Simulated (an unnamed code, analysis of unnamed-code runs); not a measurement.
## Vibrations at H_O in Al2O3 (R-3c)

The cell holds 80 atoms: 32 Al, 47 O and 1 H. Its edges and angles: a = 10.260 Å, b = 10.260 Å, c = 10.260 Å, α = 55.3°, β = 55.3°, γ = 55.3°. It derives from Al2O3 (space group R-3c). Nearest the centre at fractional (0.528, 0.375, 0.722): H60 at 0.11 Å, Al74 at 1.96 Å, Al52 at 1.96 Å, Al11 at 2.08 Å, Al13 at 2.08 Å, O39 at 2.47 Å, O6 at 2.47 Å, O38 at 2.59 Å. The cell carries charge +1.

| Property | Result |
| --- | --- |
| method | plane-wave PAW DFT, r2SCAN; finite-displacement force constants among the atoms nearest to a defect, the others at rest |
| program | unnamed code |
| settings | cutoff 500 eV, 1×1×1 k-mesh, smearing width 0.01 eV, host energy dense -559.063 eV/atom, host miss at planned k 0.00479053 eV/atom, planned k 1x1x1 Gamma-centred, sites displaced 7, cell from the host's, relaxed in a run of its own |
| cost | 1 run, 7.4 min in all on 4 threads of Arm Neoverse V1, shared host (the runs of this entry) |
| notes | The cell carries charge +1 in a uniform background. One k-point samples the zone, so gaps and level spacings can miss the band edges. The program’s warnings: structure snapped to symmetry and xc grid below advised for finite displacements. Limits: harmonic modes at zero temperature, the far atoms held, one cell of 80 atoms sampled at the zone centre, and r2SCAN’s own bond lengths, which move frequencies by a few per cent. The run warns that the grid of the exchange–correlation energy is coarse for finite displacements. |
| atoms displaced | 7 |
| highest modes | 1242, 1127, 966, 689 cm⁻¹ |
| highest mode lies on | H60, share 0.99 |

The highest mode among the displaced atoms lies at 1242 cm⁻¹, with a share of 0.99 on H60. More than 3 % above the host's highest zone-centre mode (886 cm⁻¹, from a linear-response run of the host's unit cell, which may be at another functional or a lower cutoff, so it is good to some per cent) lie 1242 cm⁻¹ (H60), 1127 cm⁻¹ (H60), 966 cm⁻¹ (H60). A mode above the host's spectrum can't spread into the crystal, and holding atoms can only lower the highest mode, so that one is local unless the host has higher modes off the zone centre.

[Hosts, paths, dates, database ids (printed as entryN), source tags and the programs' standing remarks are cut or masked in the printed files.]
